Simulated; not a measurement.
**What other settings do to the phonons of BiAu3 (built on the sites of a database entry of Cu3Sb)**

Aim: a phonon run on BiAu3 (built on the sites of a database entry of Cu3Sb) at the usual settings, then tests of other inputs against it.

Method: DFT LDA, scalar-relativistic, plane waves, norm-conserving pseudopotentials.

The structure was built from a prototype and need not be the compound's stable phase.

## Step 1: Starting point

The structure is cubic, space group Fm-3m (No. 225). Conventional cell: a = 6.767 Å, b = 6.767 Å, c = 6.767 Å, α = 90.00°, β = 90.00°, γ = 90.00°. Au has 8 Au at 2.93 Å nearest. Au has 4 Au at 2.93 Å and 4 Bi at 2.93 Å nearest. Nearest to Bi lie 8 Au at 2.93 Å. Farther neighbours are not listed.

## Step 2: Linear response at the zone centre

The cell comes from relaxations at this level that are not shown. The zone centre is the only wavevector solved here; it holds the modes that light can see, as far as symmetry allows. No field response is asked, since the mesh shows no gap.

input.yaml

```yaml
crystal:
  lattice:
    - [0.0, 3.3835857138, 3.3835857138]
    - [3.3835857138, 0.0, 3.3835857138]
    - [3.3835857138, 3.3835857138, 0.0]
  atoms:
    - { symbol: Au, position: [0.5, 0.5, 0.5] }
    - { symbol: Au, position: [0.25, 0.25, 0.25] }
    - { symbol: Au, position: [0.75, 0.75, 0.75] }
    - { symbol: Bi, position: [0.0, 0.0, 0.0] }
kpoints:
  mp_grid: { grid: [12, 12, 12] }
hamiltonian:
  xc: lda
  pseudopotentials: { kind: nc }
scf:
  occupations: { method: methfessel_paxton, width: 0.2 }
output:
  eigenvalues: true
phonons:
  method: dfpt
```

On the command line:

```bash
dft run input.yaml --threads 8 --pin off --max-ram 14336MiB --backend cpu --events-out ev --progress --plain --runs-dir out
```

Output:

```text
zone centre: on kpoints.mp_grid the ground state, and the responses unless they are solved on pairs of k-points, stand on 163 of the mesh's 1728 k-points, reduced under 8 symmetry operations, with k and −k counted as one. Each operation leaves every solved displacement unchanged or reverses it
Engine: dft, x86_64-unknown-linux-gnu
Pseudopotentials: kind: nc
Pseudopotential: Au, nc, valence charge 19, recommended cutoff 1034.032677 eV (normal), Au.nc.paw (PseudoDojo's, or run here from an input of PseudoDojo's: the run reads no file of this project's for it)
Pseudopotential: Bi, nc, valence charge 15, recommended cutoff 952.398519 eV (normal), Bi.nc.paw (PseudoDojo's, or run here from an input of PseudoDojo's: the run reads no file of this project's for it)
Functional definition: SPW92
  exchange = slater_x
  correlation = pw_c
Crystal: 4 atoms, lattice volume = 77.475 Å³
Basis set: ecut = 1034.032677 eV, 5817 PW (Γ), exchange–correlation on 108×108×108 points (8 copies of the dense FFT grid, shifted against one another)
Bands: 44, of which v1, the nominal top of the filled ones, is band 36 counted from 1 (35 counted from 0)
Symmetry: 48 space group operations
k-points: 163 of 1728 (irreducible under 8 space group operations, time reversal used)
Non-local potential: Au, projectors of the file, l = 0: 2, l = 1: 2, l = 2: 2, l = 3: 1
Non-local potential: Bi, projectors of the file, l = 0: 2, l = 1: 2, l = 2: 2, l = 3: 2
Initial density: superposition of atomic densities (chi_scale 0.1, normalization cell, long waves kept (reshape's long-wave potential 0.00 eV rms))
Initial wavefunctions: pseudopotential atomic-orbital guess
Functional: x = slater, c = lda
SCF iter   1: F=—  HF=-14270.207579 eV  |F-HF|=—  |Δ(HF+E_count)|=         —  Δρ=9.84e-2  dr2=1.04e1  ethr=3.10e-3  ⟨swp⟩=10.4  Hψ=32715  notcnv=0  defer=6
preconditioner: auto → Kerker (q_TF=auto, 2.695 Å⁻¹)  [metal: Δε(μ)=0.069 eV  Ē_g=13.581 eV  σ=0.200 eV  W_gap=0.29  n_scr=26 (ndim 8)  ℏωp=29.2 eV  f_vac=0.000  D(μ)=1.90/eV (n_scr^D=14)]
SCF iter   2: F=—  HF=-14267.753009 eV  |F-HF|=—  |Δ(HF+E_count)|=    2.45e0  S|Δr|=    0.00e0  Δρ=3.07e-2  dr2=1.18e0  ethr=3.10e-3  ⟨swp⟩=3.3  Hψ=13069  notcnv=0  defer=377
SCF iter   3: F=—  HF=-14267.436876 eV  |F-HF|=—  |Δ(HF+E_count)|=   3.16e-1  S|Δr|=    0.00e0  Δρ=9.76e-3  dr2=9.02e-2  ethr=1.63e-3  ⟨swp⟩=2.8  Hψ=10721  notcnv=0  defer=362
SCF iter   4: F=—  HF=-14267.409828 eV  |F-HF|=—  |Δ(HF+E_count)|=   2.70e-2  S|Δr|=    0.00e0  Δρ=1.94e-3  dr2=1.92e-3  ethr=1.25e-4  ⟨swp⟩=2.0  Hψ=10792  notcnv=0  defer=362
SCF iter   5: F=—  HF=-14267.409288 eV  |F-HF|=—  |Δ(HF+E_count)|=   5.40e-4  S|Δr|=    0.00e0  Δρ=5.17e-4  dr2=2.57e-4  ethr=2.67e-6  ⟨swp⟩=2.0  Hψ=11532  notcnv=0  defer=362
SCF iter   6: F=—  HF=-14267.409231 eV  |F-HF|=—  |Δ(HF+E_count)|=   5.68e-5  S|Δr|=    0.00e0  Δρ=1.74e-4  dr2=2.25e-5  ethr=3.57e-7  ⟨swp⟩=2.0  Hψ=12886  notcnv=0  defer=362
SCF iter   7: F=—  HF=-14267.409219 eV  |F-HF|=—  |Δ(HF+E_count)|=   1.21e-5  S|Δr|=    0.00e0  Δρ=3.00e-5  dr2=6.52e-7  ethr=3.13e-8  ⟨swp⟩=2.5  Hψ=12673  notcnv=0  defer=362
SCF iter   8: F=—  HF=-14267.408996 eV  |F-HF|=—  |Δ(HF+E_count)|=   2.23e-4  S|Δr|=    0.00e0  Δρ=5.32e-6  dr2=1.29e-8  ethr=9.05e-10  ⟨swp⟩=2.1  Hψ=11764  notcnv=0  defer=362
SCF iter   9: F=—  HF=-14267.408996 eV  |F-HF|=—  |Δ(HF+E_count)|=   3.75e-9  S|Δr|=    0.00e0  Δρ=8.56e-7  dr2=4.15e-10  ethr=1.80e-11  ⟨swp⟩=2.7  Hψ=11541  notcnv=0  defer=362
SCF iter  10: F=—  HF=-14267.408996 eV  |F-HF|=—  |Δ(HF+E_count)|=  5.46e-12  S|Δr|=    0.00e0  Δρ=2.17e-7  dr2=2.01e-11  ethr=1.00e-12  ⟨swp⟩=2.5  Hψ=11197  notcnv=0  defer=362
SCF iter  11: F=-14267.408996 eV  HF=-14267.408996 eV  |F-HF|=3.64e-12  |Δ(HF+E_count)|=  3.64e-12  S|Δr|=    0.00e0  Δρ=3.66e-8  dr2=5.98e-13  ethr=1.00e-12  ⟨swp⟩=18.6  Hψ=53760  notcnv=0
SCF 1 converged in 11 iterations: F = -14267.408996 eV  dr2 = 5.98e-13
DFPT response loops at Γ: preconditioner auto → Kerker (q_TF=auto, 2.695 Å⁻¹) (partly filled bands, converged f_vac=0.000); β = 1.00, the filter's whole step (`scf.mixing.beta` (0.50) is not read by the response loops under this deck's `scf.mixing.preconditioner`; to damp them name `kerker` or `kerker_dos`, under which they read `scf.mixing.beta`, and type it under 1.00, their step now; both keys bind the ground state too); Broyden in place of MSR1
SCF converged after 11 iterations
Stability not checked: this state was not tested for a lower state beside it, because cold or Methfessel-Paxton smearing, or corrected tetrahedra, fill the levels in a way that the test cannot read (fill_not_monotonic; see scf.lower_state_search)
Free energy (F): -14267.408996 eV
Harris-Foulkes:  -14267.408996 eV  (|F-HF|=3.64e-12)
Internal energy: -14267.410850 eV  (E = F + TS)
E sigma→0 (E₀):  -14267.409460 eV
Entropy (-TS):   0.001854 eV (0.464 meV/atom)
Fermi energy:    18.637320 eV
--- Per-component energies (eV) ---
  E_band       = -744.819891
  E_kinetic    = 4535.840013
  E_local      = -8535.911273  (includes V_loc(G=0)·N_el)
  E_nonlocal   = -230.696626
  E_hartree    = 2675.790720
  E_xc         = -2629.386817
  E_vxc        = -1865.633401  (∫ρ·V_xc dr)
  E_ewald      = -10083.046868
  E_smearing   = 0.001854  (= −TS)
  E_closure    = 0.000000  (closes the sum)
  Σ components = -14267.408996   (vs F -14267.408996, Δ=0.00e0)
--- Band table (eV; the first three rows and the last of 163) ---
  k-point 0: bands = [... 32 lower, 15.2926, 15.2926, 19.5918, 19.7879, 19.7879, 19.7879, 22.4230, 22.4230, ... 4 higher]
  k-point 1: bands = [... 32 lower, 15.3174, 15.3174, 19.3979, 19.7709, 19.7709, 19.7911, 21.9010, 22.2975, ... 4 higher]
  k-point 2: bands = [... 32 lower, 15.3702, 15.3702, 18.6972, 19.7285, 19.7285, 19.9751, 21.2541, 22.0380, ... 4 higher]
  k-point 162: bands = [... 32 lower, 15.2412, 15.6851, 15.6851, 15.7914, 20.7809, 21.5274, 21.9076, 21.9076, ... 4 higher]
--- Phonons (Γ-DFPT): 3 representative perturbations + reference, on 163 of 1728 k-points (Σ response iterations 11) ---
  k mesh reduced under 8 symmetry operations, with k and −k counted as one. Each operation leaves every solved displacement unchanged or reverses it
  ASR residual: 5.733e-4 → 0.000e0 eV/Å²; symmetrization residual: 7.332e-5 eV/Å²
  ASR residual per site (eV/Å²): 1.89e-5 6.29e-5 6.29e-5 5.73e-4
  Γ frequencies (cm⁻¹): 0.00 0.00 0.00 54.66 54.66 54.66 72.49 72.49 72.49 88.45 88.45 88.45
  non-analytic LO–TO correction: not included (Born effective charges unavailable; polar crystals: no LO–TO splitting at Γ)
```

It took 5 min on 8 threads of AMD EPYC 7571, shared host; peak memory 5 GiB; 38 min of CPU time.

Numbers from this step:

```
volume per atom                                         : 19.37 Å³
gap on the k-mesh                                       : 0 eV
sum-rule residual before enforcement                    : 5.73e-4 eV/Å²
point group                                             : m-3m
highest optical mode at the zone centre (no LO-TO term) : 88.45 cm⁻¹
lowest optical zone-centre mode                         : 54.66 cm⁻¹
```

Patterns of degenerate modes are one choice out of their space. The modes at Γ (shares of kinetic energy by element, %):

```csv
mode,frequency (cm⁻¹),symmetry,Au %,Bi %
1,0.0,acoustic,74,26
2,0.0,acoustic,74,26
3,0.0,acoustic,74,26
4,54.7,T1u,42,58
5,54.7,T1u,42,58
6,54.7,T1u,42,58
7,72.5,T2g,100,0
8,72.5,T2g,100,0
9,72.5,T2g,100,0
10,88.5,T1u,84,16
11,88.5,T1u,84,16
12,88.5,T1u,84,16
```

Displacements in mode 5 (54.7 cm⁻¹), the largest set to 1:
```
Au1  0.00  0.05 -0.87
Au2  0.00  0.01 -0.10
Au3  0.00  0.01 -0.10
Bi4  0.00 -0.05  1.00
```

Displacements in mode 12 (88.5 cm⁻¹), the largest set to 1:
```
Au1  0.00  0.18  1.00
Au2  0.00 -0.16 -0.85
Au3  0.00 -0.16 -0.85
Bi4  0.00  0.12  0.67
```

Before it was imposed, the acoustic sum rule was missed by 5.7e-4 eV/Å². Small misses are needed for a sound result but don't prove that mesh and cutoff are converged. The lowest optical mode is real, 54.7 cm⁻¹.

## Step 3: Test: a path without a q mesh

The change under test: a path without a q mesh. Against the base run the input also has a cap on SCF iterations.

input.yaml: that of step 2 with these lines changed.

```diff
@@ -17,2 +17,3 @@
   occupations: { method: methfessel_paxton, width: 0.2 }
+  max_iter: 70
 output:
@@ -21 +22,2 @@
   method: dfpt
+  qpath: { path: [[0, 0, 0], [0.5, 0, 0]], npoints: 10 }
```

Output:

```text
Error: invalid value for `phonons.qpath`: set with method: dfpt but no qmesh — the dispersion is interpolated from the force constants that qmesh's solves give; without qmesh the run has at most the zone centre's force constants, and it interpolates nothing from them; set qmesh ([4, 4, 4], say), the mesh of wave vectors that is solved, alongside qpath
```

The job ended after 0.06 s (8 threads; peak memory 0.039 GiB).

The program refused the input before any cycle.

The program's message: “Error: invalid value for `phonons.qpath`: set with method: dfpt but no qmesh — the dispersion is interpolated from the force constants that qmesh's solves give; without qmesh the run has at most the z …”

The fault put into the input: a path without a q mesh.

## Step 4: Test: a typed displacement of 0.03 Å

The change under test: a typed displacement of 0.03 Å. A short step drowns in force noise and a long one picks up anharmonic terms. Against the base run the input also has finite displacements, to which this key belongs, in place of linear response, in the unit cell.

input.yaml: that of step 3 with these lines changed.

```diff
@@ -17,3 +17,2 @@
   occupations: { method: methfessel_paxton, width: 0.2 }
-  max_iter: 70
 output:
@@ -21,3 +20,4 @@
 phonons:
-  method: dfpt
-  qpath: { path: [[0, 0, 0], [0.5, 0, 0]], npoints: 10 }
+  method: fd
+  supercell: [1, 1, 1]
+  amplitude: 0.03
```

Output:

```text
[...]
Crystal: 4 atoms, lattice volume = 77.475 Å³
Basis set: ecut = 1034.032677 eV, 5817 PW (Γ)
Bands: 44, of which v1, the nominal top of the filled ones, is band 36 counted from 1 (35 counted from 0)
Symmetry: 48 space group operations
k-points: 72 of 1728
[...]
SCF iter   1: F=—  HF=-14270.207433 eV  |F-HF|=—  |Δ(HF+E_count)|=         —  Δρ=9.84e-2  dr2=1.04e1  ethr=3.10e-3  ⟨swp⟩=10.4  Hψ=14398  notcnv=0  defer=3
[...]
SCF iter   9: F=-14267.408996 eV  HF=-14267.408996 eV  |F-HF|=1.29e-10  |Δ(HF+E_count)|=   3.49e-9  S|Δr|=    0.00e0  Δρ=8.26e-7  dr2=3.89e-10  ethr=1.39e-12  ⟨swp⟩=17.7  Hψ=21863  notcnv=0
SCF 1 converged in 9 iterations: F = -14267.408996 eV  dr2 = 3.89e-10
Symmetry: 8 space group operations
k-points: 163 of 1728 (time reversal used)
[...]
iter 1 solved again at ethr=1.74e-6 eV; its pass at ethr=3.10e-3 eV (dr2=1.25e-3 eV) is discarded
[...]
SCF iter   8: F=-14267.407962 eV  HF=-14267.407962 eV  |F-HF|=7.28e-12  |Δ(HF+E_count)|=  3.64e-11  S|Δr|=    0.00e0  Δρ=1.80e-7  dr2=2.03e-11  ethr=1.00e-12  ⟨swp⟩=6.0  Hψ=30276  notcnv=0
SCF 2 converged in 8 iterations: F = -14267.407962 eV  dr2 = 2.03e-11
[...]
SCF iter  10: F=-14267.407724 eV  HF=-14267.407724 eV  |F-HF|=1.46e-11  |Δ(HF+E_count)|=  5.64e-11  S|Δr|=    0.00e0  Δρ=2.57e-7  dr2=1.95e-11  ethr=1.00e-12  ⟨swp⟩=5.1  Hψ=27848  notcnv=0
SCF 3 converged in 10 iterations: F = -14267.407724 eV  dr2 = 1.95e-11
Symmetry: 6 space group operations
k-points: 189 of 1728 (time reversal used)
[...]
SCF iter   9: F=-14267.407504 eV  HF=-14267.407504 eV  |F-HF|=1.64e-11  |Δ(HF+E_count)|=  5.40e-10  S|Δr|=    0.00e0  Δρ=2.19e-7  dr2=1.66e-11  ethr=1.00e-12  ⟨swp⟩=5.0  Hψ=42481  notcnv=0
SCF 4 converged in 9 iterations: F = -14267.407504 eV  dr2 = 1.66e-11
[...]
SCF iter   6: F=-14267.407491 eV  HF=-14267.407491 eV  |F-HF|=4.91e-11  |Δ(HF+E_count)|=  1.98e-10  S|Δr|=    0.00e0  Δρ=3.22e-7  dr2=7.58e-11  ethr=1.00e-12  ⟨swp⟩=6.3  Hψ=39625  notcnv=0
SCF 5 converged in 6 iterations: F = -14267.407491 eV  dr2 = 7.58e-11
SCF converged after 9 iterations
[...]
Free energy (F): -14267.408996 eV
[...]
Internal energy: -14267.410850 eV  (E = F + TS)
E sigma→0 (E₀):  -14267.409460 eV
Entropy (-TS):   0.001854 eV (0.464 meV/atom)
Fermi energy:    18.637318 eV
[...]
--- Band table (eV; the first three rows and the last of 72) ---
  k-point 0: bands = [... 32 lower, 15.2926, 15.2926, 19.5918, 19.7879, 19.7879, 19.7879, 22.4230, 22.4230, ... 4 higher]
  k-point 1: bands = [... 32 lower, 15.3174, 15.3174, 19.3979, 19.7708, 19.7708, 19.7911, 21.9010, 22.2975, ... 4 higher]
  k-point 2: bands = [... 32 lower, 15.3702, 15.3702, 18.6972, 19.7285, 19.7285, 19.9751, 21.2541, 22.0380, ... 4 higher]
  k-point 71: bands = [... 32 lower, 15.2412, 15.6851, 15.6851, 15.7914, 20.7809, 21.5274, 21.9076, 21.9076, ... 4 higher]
--- Phonons: 4 displaced members + reference (amplitude 0.03 Å, Σ member SCF iterations 33) ---
  symmetry images taken by strict's conditions (phonons.symmetry_images: auto; settled by a core's charge or kinetic-energy density on sites where symmetry forbids the force that would show it, while other sites can bear one)
  ASR residual: 6.319e-3 → 0.000e0 eV/Å²; symmetrization residual: 3.134e-3 eV/Å²
  largest component of a force at the reference: 2.8e-17 eV/Å
  ASR residual per site (eV/Å²): 6.32e-3 5.52e-3 5.52e-3 4.90e-3
[...]
density of states and harmonic sums: on the 16×16×16 q-mesh, interpolated from the force constants of a 1×1×1 supercell (no non-analytic term)
  largest difference from the sums on the solved wave vectors: F 7.54e-1 eV, S 1.01e-3 and C_V 2.58e-4 eV/K
  zero-point energy: 0.046170 eV/cell   skipped modes (ω ≤ 0): 3   left out of the sums: 6.10e-5 of the cell's modes: C_V's classical limit lies that fraction below 3 k_B per atom; for a crystal, a wire or a layer, F and S can be off by more, and a phonons.interpolated_qmesh denser along its periods is the remedy for the sampling
```

The job ended after 4.1 min (8 threads; peak memory 2.1 GiB; 32 min of CPU time).

This step gave:

```
sum-rule residual before enforcement                    : 0.006319 eV/Å²
highest optical mode at the zone centre (no LO-TO term) : 88.54 cm⁻¹
lowest optical zone-centre mode                         : 54.83 cm⁻¹
```

Patterns of degenerate modes are one choice out of their space. The modes at Γ (shares of kinetic energy by element, %):

```csv
mode,frequency (cm⁻¹),symmetry,Au %,Bi %
1,0.0,acoustic,74,26
2,0.0,acoustic,74,26
3,0.0,acoustic,74,26
4,54.8,T1u,42,58
5,54.8,T1u,42,58
6,54.8,T1u,42,58
7,72.6,T2g,100,0
8,72.6,T2g,100,0
9,72.6,T2g,100,0
10,88.5,T1u,84,16
11,88.5,T1u,84,16
12,88.5,T1u,84,16
```

With finite displacements and a typed displacement of 0.03 Å in place of linear response, the modes at Γ move by up to 0.2 cm⁻¹.

## Step 5: Summary of results

```json
{
 "highest optical mode at the zone centre (no LO-TO term), base": "88.5 cm⁻¹",
 "lowest optical zone-centre mode, base": "54.7 cm⁻¹",
 "highest optical mode at the zone centre (no LO-TO term), a typed displacement of 0.03 Å": "88.5 cm⁻¹",
 "lowest optical zone-centre mode, a typed displacement of 0.03 Å": "54.8 cm⁻¹"
}
```

What this shows: With a path without a q mesh the run was refused at the start: a path without a q mesh. With finite displacements and a typed displacement of 0.03 Å in place of linear response, the modes at Γ move by up to 0.2 cm⁻¹. With no gap, or one that is small against the smearing, the frequencies hang on the k mesh and the smearing, most of all near Kohn anomalies. Spin-orbit coupling is left out, which can matter for the heavy elements here. The starting cell was built on a prototype and not taken from a measurement, so the phase need not exist. These are harmonic frequencies at zero temperature: anharmonic shifts, linewidths and thermal expansion are left out.

[Logs are printed without paths, hosts, clocks, repeated set-up lines and the standing remarks that a program may print on its own settings, such as how far it seeks lower states.]

[Hosts, paths, dates, database ids (printed as entryN), source tags and the programs' standing remarks are cut or masked in the printed files.]
